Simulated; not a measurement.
## SiO (puckered monolayer (GeS type)): the gap up the ladder of methods

Wanted: a ladder of band gaps for SiO (puckered monolayer (GeS type)), cheapest first.

Calculated with an electronic-structure code; density functionals, hybrids and G0W0, plane waves, PAW.

In doubt: masses and optical values from hybrid runs of this build are listed as unsure (step 6), which bears on the screening that GW takes from such a start.

## Step 1: The starting structure

The cell holds 4 atoms: 2 Si and 2 O. Its edges and angles: a = 4.509 Å, b = 2.686 Å, c = 27.400 Å, α = 90.0°, β = 90.0°, γ = 90.0°. Vacuum lies along c.

Structure file:

```cif
data_structure
_symmetry_space_group_name_H-M 'P 1'
_symmetry_Int_Tables_number 1
_cell_length_a 4.5090
_cell_length_b 2.6859
_cell_length_c 27.4000
_cell_angle_alpha 90.000
_cell_angle_beta 90.000
_cell_angle_gamma 90.000
_cell_volume 331.83
loop_
_atom_site_label
_atom_site_type_symbol
_atom_site_fract_x
_atom_site_fract_y
_atom_site_fract_z
_atom_site_occupancy
Si1 Si 0.19101 0.00000 0.53811 1
O2 O 0.40899 0.50000 0.51010 1
Si3 Si 0.69101 0.50000 0.46189 1
O4 O 0.90899 0.00000 0.48990 1
```

The structure was relaxed with PBE. The runs that relaxed it are not among those shown. The Coulomb interaction is cut off across the vacuum.

## Step 2: PBE on the 4×8×1 mesh

Levels along a band path, at the cheap level, show where the edges lie and whether the meshes to come will hold them.

This step: DFT, PBE, plane waves, PAW; PAW set soft_1.

Input file input.yaml:

```yaml
crystal:
  lattice:
    - [4.5089660309, 0.0, 0.0]
    - [0.0, 2.6859207781, 0.0]
    - [0.0, 0.0, 27.4]
  atoms:
    - { symbol: Si, position: [0.1910117887, 0.0, 0.5381102152] }
    - { symbol: O, position: [0.4089882113, 0.5, 0.510104564] }
    - { symbol: Si, position: [0.6910117887, 0.5, 0.4618897848] }
    - { symbol: O, position: [-0.0910117887, 0.0, 0.489895436] }
  periodic: [true, true, false]
kpoints:
  mp_grid: { grid: [4, 8, 1] }
  band_path:
    path: [[0, 0, 0], [0.5, 0, 0], [0.5, 0.5, 0], [0, 0.5, 0], [0, 0, 0]]
    npoints: 10
hamiltonian:
  xc: pbe
  pseudopotentials: { kind: paw, paw: { folder: soft_1 } }
scf:
  occupations: { method: fermi_dirac, width: 0.02 }
  n_extra_bands: 5
output:
  eigenvalues: true
  write_density: true
  write_potential: true
  elf: true
  volumetric_format: npy
```

Launch:

```bash
> dft run input.yaml --threads 4 --pin off --max-ram 17510MiB --backend cpu --events-out ev --progress --plain --runs-dir out
```

Numbers of over 12 decimals in the logs are rounded to 6 here.

The log of the run:

```text
scf.n_extra_bands = 5 over 10 filled bands (N_el = 20.0): the run solves 15 bands
Engine: dft, aarch64-unknown-linux-gnu
Pseudopotentials: kind: paw
Pseudopotential: Si, paw, valence charge 4, recommended cutoff 420 eV (normal), soft_1/Si.paw
Pseudopotential: O, paw, valence charge 6, recommended cutoff 420 eV (normal), soft_1/O.paw
Functional definition: PBE
  parameter kappa = 0.804
  parameter beta = 0.066725
  exchange = pbe_x(kappa = kappa, mu = beta*pi^2/3)
  correlation = pbe_c(beta = beta)
Crystal: 4 atoms, lattice volume = 331.834 Å³
Basis set: ecut = 420 eV, 6533 PW (Γ)
Bands: 15, of which v1, the nominal top of the filled ones, is band 10 counted from 1 (9 counted from 0)
Symmetry: 4 space group operations
Space group: Pmn21 (ITA 31), of the structure as read, at distance tolerance 6.9e-5 Å
k-points: 15 of 32 (time reversal used)
Non-local potential: Si, projectors of the file, l = 0: 2, l = 1: 2, l = 2: 1
Non-local potential: O, projectors of the file, l = 0: 2, l = 1: 2, l = 2: 1
PAW form: soft (Blöchl's): semilocal exchange-correlation on the pseudo side does not see the compensation charge
PAW one-centre angular grid: Si, 110 points (default); XC on 64 Gauss nodes
PAW one-centre angular grid: O, 110 points (default); XC on 64 Gauss nodes
Initial density: superposition of atomic densities (neutral atoms: chi_scale 0, normalization atom)
Initial wavefunctions: pseudopotential atomic-orbital guess
Functional: x = pbe(κ = 0.804, μ = 0.219515), c = pbe(β = 0.066725)
SCF iter   1: F=—  HF=-2409.202977 eV  |F-HF|=—  |Δ(HF+E_count)|=         —  Δρ=5.36e-2  dr2=8.89e0  ethr=3.10e-3  ⟨swp⟩=13.6  Hψ=2360  notcnv=0
preconditioner: auto → Resta (q_TF=auto, 1.708 Å⁻¹)  ε∞=1.5  [insulator: Δε(μ)=1.419 eV  Ē_g=11.637 eV  σ=0.020 eV  W_gap=1.00  n_scr=32 (ndim 8)  ℏωp=8.2 eV  f_vac=0.754  D(μ)=0.00/eV (n_scr^D=0)  ε∞_Penn≈1.5  vacuum switching on, ρ_ref=9.8e-3 e/Å³]
SCF iter   2: F=—  HF=-2407.281674 eV  |F-HF|=—  |Δ(HF+E_count)|=    1.92e0  Δρ=3.07e-2  dr2=1.99e0  ethr=3.10e-3  ⟨swp⟩=5.1  Hψ=854  notcnv=0  defer=15
SCF iter   3: F=—  HF=-2406.819454 eV  |F-HF|=—  |Δ(HF+E_count)|=   4.62e-1  Δρ=8.21e-3  dr2=1.46e-1  ethr=3.10e-3  ⟨swp⟩=3.6  Hψ=678  notcnv=0  defer=15
SCF iter   4: F=—  HF=-2406.807940 eV  |F-HF|=—  |Δ(HF+E_count)|=   1.15e-2  Δρ=1.21e-3  dr2=5.78e-3  ethr=7.30e-4  ⟨swp⟩=2.8  Hψ=504  notcnv=0  defer=15
SCF iter   5: F=—  HF=-2406.807778 eV  |F-HF|=—  |Δ(HF+E_count)|=   1.63e-4  Δρ=3.28e-4  dr2=2.89e-4  ethr=2.89e-5  ⟨swp⟩=3.5  Hψ=520  notcnv=0  defer=15
SCF iter   6: F=—  HF=-2406.807831 eV  |F-HF|=—  |Δ(HF+E_count)|=   5.36e-5  Δρ=9.08e-5  dr2=2.79e-5  ethr=1.44e-6  ⟨swp⟩=3.1  Hψ=448  notcnv=0  defer=15
SCF iter   7: F=—  HF=-2406.807910 eV  |F-HF|=—  |Δ(HF+E_count)|=   7.85e-5  Δρ=1.75e-5  dr2=1.31e-6  ethr=1.39e-7  ⟨swp⟩=2.9  Hψ=394  notcnv=0  defer=15
SCF iter   8: F=-2406.807910 eV  HF=-2406.807910 eV  |F-HF|=5.86e-8  |Δ(HF+E_count)|=   5.54e-8  Δρ=4.22e-6  dr2=7.61e-8  ethr=5.00e-10  ⟨swp⟩=16.8  Hψ=1691  notcnv=0
SCF 1 converged in 8 iterations: F = -2406.807910 eV  dr2 = 7.61e-8
[...]
NSCF: frozen V_eff on 41 k-points
WARN: The output density's exchange-correlation potential varies sharply where the density is thin. Do not read a vacuum level from v_tot or v_xc, or from such a field of the output density. On a cell that repeats whose density bears no net charge and no dipole along the vacuum's axis use v_es (v_loc + v_h of the components); under efield.dipole_correction with no amplitude use v_es + v_field, which holds any externa [...]
SCF converged after 8 iterations
Free energy (F): -2406.807910 eV
Harris-Foulkes:  -2406.807910 eV  (|F-HF|=5.86e-8)
Internal energy: -2406.807910 eV  (E = F + TS)
E sigma→0 (E₀):  -2406.807910 eV
Fermi energy:    -4.741850 eV
--- Per-component energies (eV) ---
  E_band       = -281.118625
  E_kinetic    = 420.993746
  E_local      = -18424.716826  (includes V_loc(G=0)·N_el)
  E_nonlocal   = 149.012210
  E_hartree    = 8970.138235
  E_xc         = -255.777523
  E_vxc        = -277.582630  (∫ρ·V_xc dr)
  E_paw        = -1347.519344  (= ΣΔE_a)
  E_vpaw       = -89.086576  (= ΣTr[D̂ρ^β])
  E_aug_tail   = 0.001632  (compensation charges beyond the density's cutoff)
  E_ewald      = 8081.059962
  E_smearing   = -0.000000  (= −TS)
  E_closure    = -0.000000  (closes the sum)
  Σ components = -2406.807910   (vs F -2406.807910, Δ=0.00e0)
--- Band table (eV; the first three rows and the last of 15) ---
  k-point 0: bands = [... 6 lower, -9.9436, -9.6773, -8.6991, -6.5628, -2.7494, -1.7653 (-1.7653°), -0.4218 (-0.4278°), -0.3516, ... 1 higher]
  k-point 1: bands = [... 6 lower, -10.8325, -9.4185, -8.5823, -6.4309, -2.2368, -1.5889 (-1.5889°), -0.1091 (-0.1147°), -0.0920, ... 1 higher]
  k-point 2: bands = [... 6 lower, -11.3144, -9.3002, -8.0134, -6.0839, -2.0092, -1.1405, 0.1649 (0.1647°), 0.3372, ... 1 higher]
  k-point 14: bands = [... 6 lower, -9.6708, -9.6708, -5.8450, -5.8450, -3.4313, -3.4313, -0.3208, -0.3208, ... 1 higher]
  ° read free of the cell's end (the report's vacuum.weakly_bound_levels)
```

Run time: 5.7 s. Hardware: 4 threads of Arm Neoverse V1, shared host; peak memory 0.5 GiB; 22 s of CPU time.

Reading the cycles: dr2 is the Hartree energy of the density residual (eV), the measure of convergence; HF is the Harris–Foulkes estimate of the energy, which meets the free energy F at convergence.

This step gave:

```yaml
filled_bands: 10
gap: 1.407 eV
valence_top_at: k = (0.000, 0.450, 0.000)
conduction_bottom_at: Y
least_direct_gap: 1.427 eV
cell_height: 27.4 Å
thickness_between_outer_atoms: 2.088 Å
ionisation_potential_top_face: 5.420 eV
electron_affinity_top_face: 4.013 eV
```

The gap is indirect, with the least direct gap 0.020 eV higher.

## Step 3: HSE06 on the 4×6×1 mesh

HSE06 mixes in a quarter of exact exchange at short range. Exchange couples all pairs of k points, which makes a full band path dear, so levels are read on the mesh and at chosen points.

This step: DFT, HSE06, plane waves, PAW; PAW set soft_1.

Input file input.yaml:

```yaml
crystal:
  lattice:
    - [4.5089660309, 0.0, 0.0]
    - [0.0, 2.6859207781, 0.0]
    - [0.0, 0.0, 27.4]
  atoms:
    - { symbol: Si, position: [0.1910117887, 0.0, 0.5381102152] }
    - { symbol: O, position: [0.4089882113, 0.5, 0.510104564] }
    - { symbol: Si, position: [0.6910117887, 0.5, 0.4618897848] }
    - { symbol: O, position: [-0.0910117887, 0.0, 0.489895436] }
  periodic: [true, true, false]
kpoints:
  mp_grid: { grid: [4, 6, 1] }
  band_path:
    path:
      - [0.0, 0.0, 0.0]
      - [0.5, 0.0, 0.0]
      - [0.5, 0.5, 0.0]
      - [0.0, 0.5, 0.0]
      - [0.0, 0.45, 0.0]
    npoints: 1
hamiltonian:
  xc: hse06
  pseudopotentials: { kind: paw, paw: { folder: soft_1 } }
scf:
  occupations: { method: fixed }
  n_extra_bands: 5
  convergence: { dr2_threshold: 1.0e-10 }
output:
  eigenvalues: true
```

The log of the run:

```text
[...]
davidson cushion auto → on  (no smearing: the cushion is to keep the highest requested band from converging to the state above it; pin scf.eigensolver.cushion to override)
Crystal: 4 atoms, lattice volume = 331.834 Å³
Basis set: ecut = 420 eV, 6533 PW (Γ)
Bands: 15, of which v1, the nominal top of the filled ones, is band 10 counted from 1 (9 counted from 0)
[... 1 set-up line as in the run before ...]
[...]
k-points: 12 of 24 (time reversal used)
[...]
iter 1 solved again at ethr=4.57e-2 eV; its pass at ethr=1.00e-1 eV (dr2=9.13e0 eV) is discarded
[...]
SCF iter   6: F=-2406.798427 eV  HF=-2406.798421 eV  |F-HF|=5.75e-6  |Δ(HF+E_count)|=   2.63e-5  Δρ=1.14e-4  dr2=2.11e-5  ethr=1.71e-6  ⟨swp⟩=5.1  Hψ=601  notcnv=0
SCF 1 stopped early in 6 iterations: F = -2406.798427 eV  dr2 = 2.11e-5
[...]
NSCF: frozen V_eff on 5 k-points
hybrid SCF converged: 2 outer / 11 inner (+6 warm-up), last move |dexx| = 4.00e-7 eV, tail = 2.73e-9 eV
Stability not checked: this state was not tested for a lower state beside it, because the functional holds exact exchange (a hybrid, or Hartree-Fock), whose exchange loop this test does not read (fock_operator; see scf.lower_state_search)
Free energy (F): -2407.136559 eV
Frozen-core exchange: fock
[...]
Internal energy: -2407.136559 eV  (E = F + TS)
E sigma→0 (E₀):  -2407.136559 eV
Fermi energy:    -5.926284 eV
[...]
--- Band table (eV; the first three rows and the last of 12) ---
  k-point 0: bands = [... 6 lower, -11.0992, -10.9306, -9.8892, -7.3410, -2.3065, -1.4335, -0.2999, 0.2095, ... 1 higher]
  k-point 1: bands = [... 6 lower, -12.6622, -10.6258, -9.4736, -7.0661, -1.4288, -1.1531, 0.2669, 0.3140, ... 1 higher]
  k-point 2: bands = [... 6 lower, -12.2989, -10.7936, -7.9423, -6.3672, -2.5890, -0.9611, 0.3406, 1.1007, ... 1 higher]
  k-point 11: bands = [... 6 lower, -11.0674, -11.0674, -6.2647, -6.2647, -3.2829, -3.2829, 0.2063, 0.2063, ... 1 higher]
  the weakly bound empty levels are not read free of the cell's end (exact_exchange)
```

It took 1.7 min on 4 threads; peak memory 5.2 GiB; 6.6 min of CPU time.

Numbers from this step:

```yaml
gap: 2.038 eV
valence_top_at: k = (0.000, 0.450, 0.000)
conduction_bottom_at: Y
least_direct_gap: 2.067 eV
cell_height: 27.4 Å
thickness_between_outer_atoms: 2.088 Å
ionisation_potential_top_face: 5.870 eV
electron_affinity_top_face: 3.832 eV
exact_exchange_fraction: 0.25
```

The gap stands +0.63 eV against PBE.

## Step 4: PBE0 on the 4×6×1 mesh

PBE0 keeps its quarter of exact exchange at all distances, which suits crystals with ε∞ near 4 best.

This step: DFT, PBE0, plane waves, PAW; PAW set soft_1.

Edit input.yaml of step 3 so:

```diff
@@ -22,3 +22,3 @@
 hamiltonian:
-  xc: hse06
+  xc: pbe0
   pseudopotentials: { kind: paw, paw: { folder: soft_1 } }
@@ -27,3 +27,2 @@
   n_extra_bands: 5
-  convergence: { dr2_threshold: 1.0e-10 }
 output:
```

The log of the run:

```text
[...]
Crystal: 4 atoms, lattice volume = 331.834 Å³
Basis set: ecut = 420 eV, 6533 PW (Γ)
Bands: 15, of which v1, the nominal top of the filled ones, is band 10 counted from 1 (9 counted from 0)
[... 1 set-up line as in the run before ...]
[...]
k-points: 12 of 24 (time reversal used)
[...]
k-point 0: bands = [... 6 lower, -11.5245, -11.3326, -10.3011, -7.7385, -1.9407, -1.0990, -0.0997, 0.3252, ... 1 higher]
  k-point 1: bands = [... 6 lower, -13.0785, -11.0374, -9.8941, -7.4667, -1.0580, -0.7955, 0.4730, 0.5725, ... 1 higher]
  k-point 2: bands = [... 6 lower, -12.7208, -11.2034, -8.3395, -6.7487, -2.2325, -0.5932, 0.7180, 1.4309, ... 1 higher]
  k-point 11: bands = [... 6 lower, -11.4786, -11.4786, -6.6220, -6.6220, -2.9556, -2.9556, 0.5823, 0.5823, ... 1 higher]
  the weakly bound empty levels are not read free of the cell's end (exact_exchange)
[key lines of the parts left out:]
Free energy (F): -2407.645742 eV
Fermi energy:    -6.281922 eV
```

It took 98 s on 4 threads; peak memory 5.2 GiB; 6.2 min of CPU time.

This step gave:

```yaml
gap: 2.709 eV
valence_top_at: k = (0.000, 0.450, 0.000)
conduction_bottom_at: Y
least_direct_gap: 2.725 eV
ionisation_potential_top_face: 6.217 eV
electron_affinity_top_face: 3.507 eV
```

The gap stands +1.30 eV against PBE.

## Step 5: G0W0@PBE, 4×6×1 mesh, 643 empty bands, screening to 90 eV, PAW set soft_1 files

Now the one-shot GW correction: screening in the RPA, then the self-energy of the levels asked for. This step takes PAW set soft_1 files.

This step: G0W0 on PBE, plane waves, PAW; PAW set soft_1.

Input file input.yaml:

```yaml
crystal:
  lattice:
    - [4.5089660309, 0.0, 0.0]
    - [0.0, 2.6859207781, 0.0]
    - [0.0, 0.0, 27.4]
  atoms:
    - { symbol: Si, position: [0.1910117887, 0.0, 0.5381102152] }
    - { symbol: O, position: [0.4089882113, 0.5, 0.510104564] }
    - { symbol: Si, position: [0.6910117887, 0.5, 0.4618897848] }
    - { symbol: O, position: [-0.0910117887, 0.0, 0.489895436] }
  periodic: [true, true, false]
kpoints:
  mp_grid: { grid: [4, 6, 1] }
hamiltonian:
  xc: pbe
  pseudopotentials: { kind: paw, paw: { folder: soft_1 } }
scf:
  occupations: { method: fixed }
  convergence: { dr2_threshold: 1.0e-10 }
gw:
  n_empty_bands: 643
  ecut_chi: 90.0
  qp_bands: [v2, c2]
  qp_kpoints: band_edges
  screening: { model: contour_deformation }
```

The log of the run:

```text
[...]
Crystal: 4 atoms, lattice volume = 331.834 Å³
Basis set: ecut = 420 eV, 6533 PW (Γ)
Bands: 14, of which v1, the nominal top of the filled ones, is band 10 counted from 1 (9 counted from 0)
[... 1 set-up line as in the run before ...]
[...]
k-points: 12 of 24 (time reversal used)
[...]
8    10     -7.8821   -17.6165     3.1170   -14.0139  0.5708    -8.4101    -8.3677  root ?
[...]
11     9     -5.8414   -15.5767     1.0341   -14.0747  0.6550    -6.3281    -6.3093  root
    11    10     -5.8414   -15.5767     1.0341   -14.0747  0.6550    -6.3281    -6.3093  root
    11    11     -3.4291    -9.5914    -2.9713   -12.9981  0.6628    -2.9768    -2.9937  root
    11    12     -3.4291    -9.5914    -2.9713   -12.9981  0.6628    -2.9768    -2.9937  root
[key lines of the parts left out:]
SCF converged after 10 iterations
Free energy (F): -2406.794218 eV
Fermi energy:    -5.466654 eV
```

Run time: 11 min. Hardware: 4 threads; peak memory 6.4 GiB.

Numbers from this step:

| Item | Value |
| --- | --- |
| bands summed | 653 |
| plane waves in the screening matrix | 617 |
| G0W0 gap on the mesh | 2.549 eV |
| k of the valence top | 0, -0.5, 0 |
| k of the conduction bottom | 0, -0.5, 0 |
| starting gap on the mesh | 1.455 eV |
| least direct G0W0 gap on the computed points | 2.549 eV |

The gap on the mesh goes from 1.46 eV to 2.55 eV, a correction of +1.09 eV. Between the two edge states, bare exchange in place of the xc potential would open the gap by 5.34 eV, and correlation takes back 4.25 eV. The start differs from the 1.41 eV found before because this mesh misses an edge.

## Step 6: G0W0@HSE06, 4×6×1 mesh, 299 empty bands, screening to 54 eV, PAW set soft_1 files

One-shot GW remembers its start. Another functional's orbitals and levels show by how much. Bands and cutoff are not those of the step before, so part of the change comes from them.

This step: G0W0 on HSE06, plane waves, PAW; PAW set soft_1.

Edit input.yaml of step 5 so:

```diff
@@ -14,3 +14,3 @@
 hamiltonian:
-  xc: pbe
+  xc: hse06
   pseudopotentials: { kind: paw, paw: { folder: soft_1 } }
@@ -18,6 +18,5 @@
   occupations: { method: fixed }
-  convergence: { dr2_threshold: 1.0e-10 }
 gw:
-  n_empty_bands: 643
-  ecut_chi: 90.0
+  n_empty_bands: 299
+  ecut_chi: 54.0
   qp_bands: [v2, c2]
```

The log of the run:

```text
[...]
Crystal: 4 atoms, lattice volume = 331.834 Å³
Basis set: ecut = 420 eV, 6533 PW (Γ)
Bands: 14, of which v1, the nominal top of the filled ones, is band 10 counted from 1 (9 counted from 0)
[... 1 set-up line as in the run before ...]
[...]
k-points: 12 of 24 (time reversal used)
[...]
2    11     -2.5890    -7.5922    -3.4682   -11.6942  0.7261    -1.9332    -1.9553  root
     2    12     -0.9611    -8.3983    -3.7537   -12.7191  0.6731    -0.3624    -0.3940  root
[...]
11     9     -6.2648   -15.5155     1.0251   -14.2360  0.7193    -6.5220    -6.5192  root
    11    10     -6.2648   -15.5155     1.0251   -14.2360  0.7193    -6.5220    -6.5192  root
    11    11     -3.2829    -9.1180    -2.6706   -12.4465  0.7290    -2.6024    -2.6250  root
    11    12     -3.2829    -9.1180    -2.6706   -12.4465  0.7290    -2.6024    -2.6250  root
[key lines of the parts left out:]
Free energy (F): -2407.136559 eV
Fermi energy:    -5.926288 eV
```

Elapsed: 7.7 min, on 4 threads; peak memory 5.2 GiB.

This step gave:

| Property | Result |
| --- | --- |
| bands summed | 309 |
| plane waves in the screening matrix | 319 |
| G0W0 gap on the mesh | 3.114 eV |
| k of the valence top | 0, -0.5, 0 |
| k of the conduction bottom | 0, -0.5, 0 |
| starting gap on the mesh | 2.094 eV |
| least direct G0W0 gap on the computed points | 3.114 eV |

Against the run with 4×6×1 mesh, 643 empty bands, screening to 90 eV, PAW set soft_1 files on PBE, the gap moves by +0.56 eV, while the start moved by +0.64 eV.

## Step 7: The ladder

Times are wall times on 4 threads of Arm Neoverse V1, shared host, good to a factor of about two. G0W0 rows are gaps on the mesh, lowered by the amount that the mesh misses the start's edges, a rough step that assumes the same correction there, and left as they are where G0W0 moved an edge. Each GW time includes its own self-consistent start, and the row with a band path holds that path's cost.

| level | mesh | empty bands, cutoff | gap (eV) | least direct gap (eV) | time |
| --- | --- | --- | --- | --- | --- |
| PBE | 4×8×1 | - | 1.41 | 1.43 | 5.7 s |
| HSE06 | 4×6×1 | - | 2.04 | 2.07 | 1.7 min |
| PBE0 | 4×6×1 | - | 2.71 | 2.72 | 98 s |
| G0W0@PBE | 4×6×1 | 643, 90 eV | 2.50 | - | 11 min |
| G0W0@HSE06 | 4×6×1 | 299, 54 eV | 3.06 | - | 7.7 min |

## Step 8: Outcome

```json
{
 "PBE": "1.41 eV",
 "HSE06": "2.04 eV",
 "PBE0": "2.71 eV",
 "G0W0@PBE": "2.50 eV (653 bands)",
 "G0W0@HSE06": "3.06 eV (309 bands)",
 "how G0W0 is read": "gap on the mesh, lowered by the amount that the mesh misses the start's edges, a rough step that assumes the same correction there",
 "known limits": "not at the basis limit; coarse mesh for a sheet"
}
```

The lowest rung within 0.25 eV of G0W0@PBE is PBE0 (2.71 eV), though that yardstick moves with the start of G0W0. Of the functionals, PBE0 lies nearest G0W0@PBE (+0.21 eV), at 0.15 times its time. The G0W0 values span 0.56 eV over their starting points, which themselves span 0.63 eV; the highest and lowest are at different counts of bands, so the spread is not like for like. PBE0 lies 0.67 eV above HSE06, from the long-range exchange that HSE06 screens away. The G0W0 rows differ in bands and cutoff, so their differences hold a basis part of either sign. Bands and cutoff are finite, so the gap is not at the basis limit. The miss can reach some tenths of an eV and take either sign; the mesh is an error of its own. The mesh in the plane is coarse for a sheet; gap and any exciton binding can still move on denser ones.

[Paths, hosts, dates, memory and timing lines, banners, echoed tables and standing remarks are left out of the program output.]

[Logs are printed without paths, hosts, clocks, repeated set-up lines and the standing remarks that a program may print on its own settings, such as how far it seeks lower states.]

[Runs of the session that timed out or met a known fault of the program may be left out.]

[Cells called generated may have been cut or substituted from an entry of the Crystallography Open Database or the Materials Project.]

[Hosts, paths, dates, database ids (printed as entryN), source tags and the programs' standing remarks are cut or masked in the printed files.]
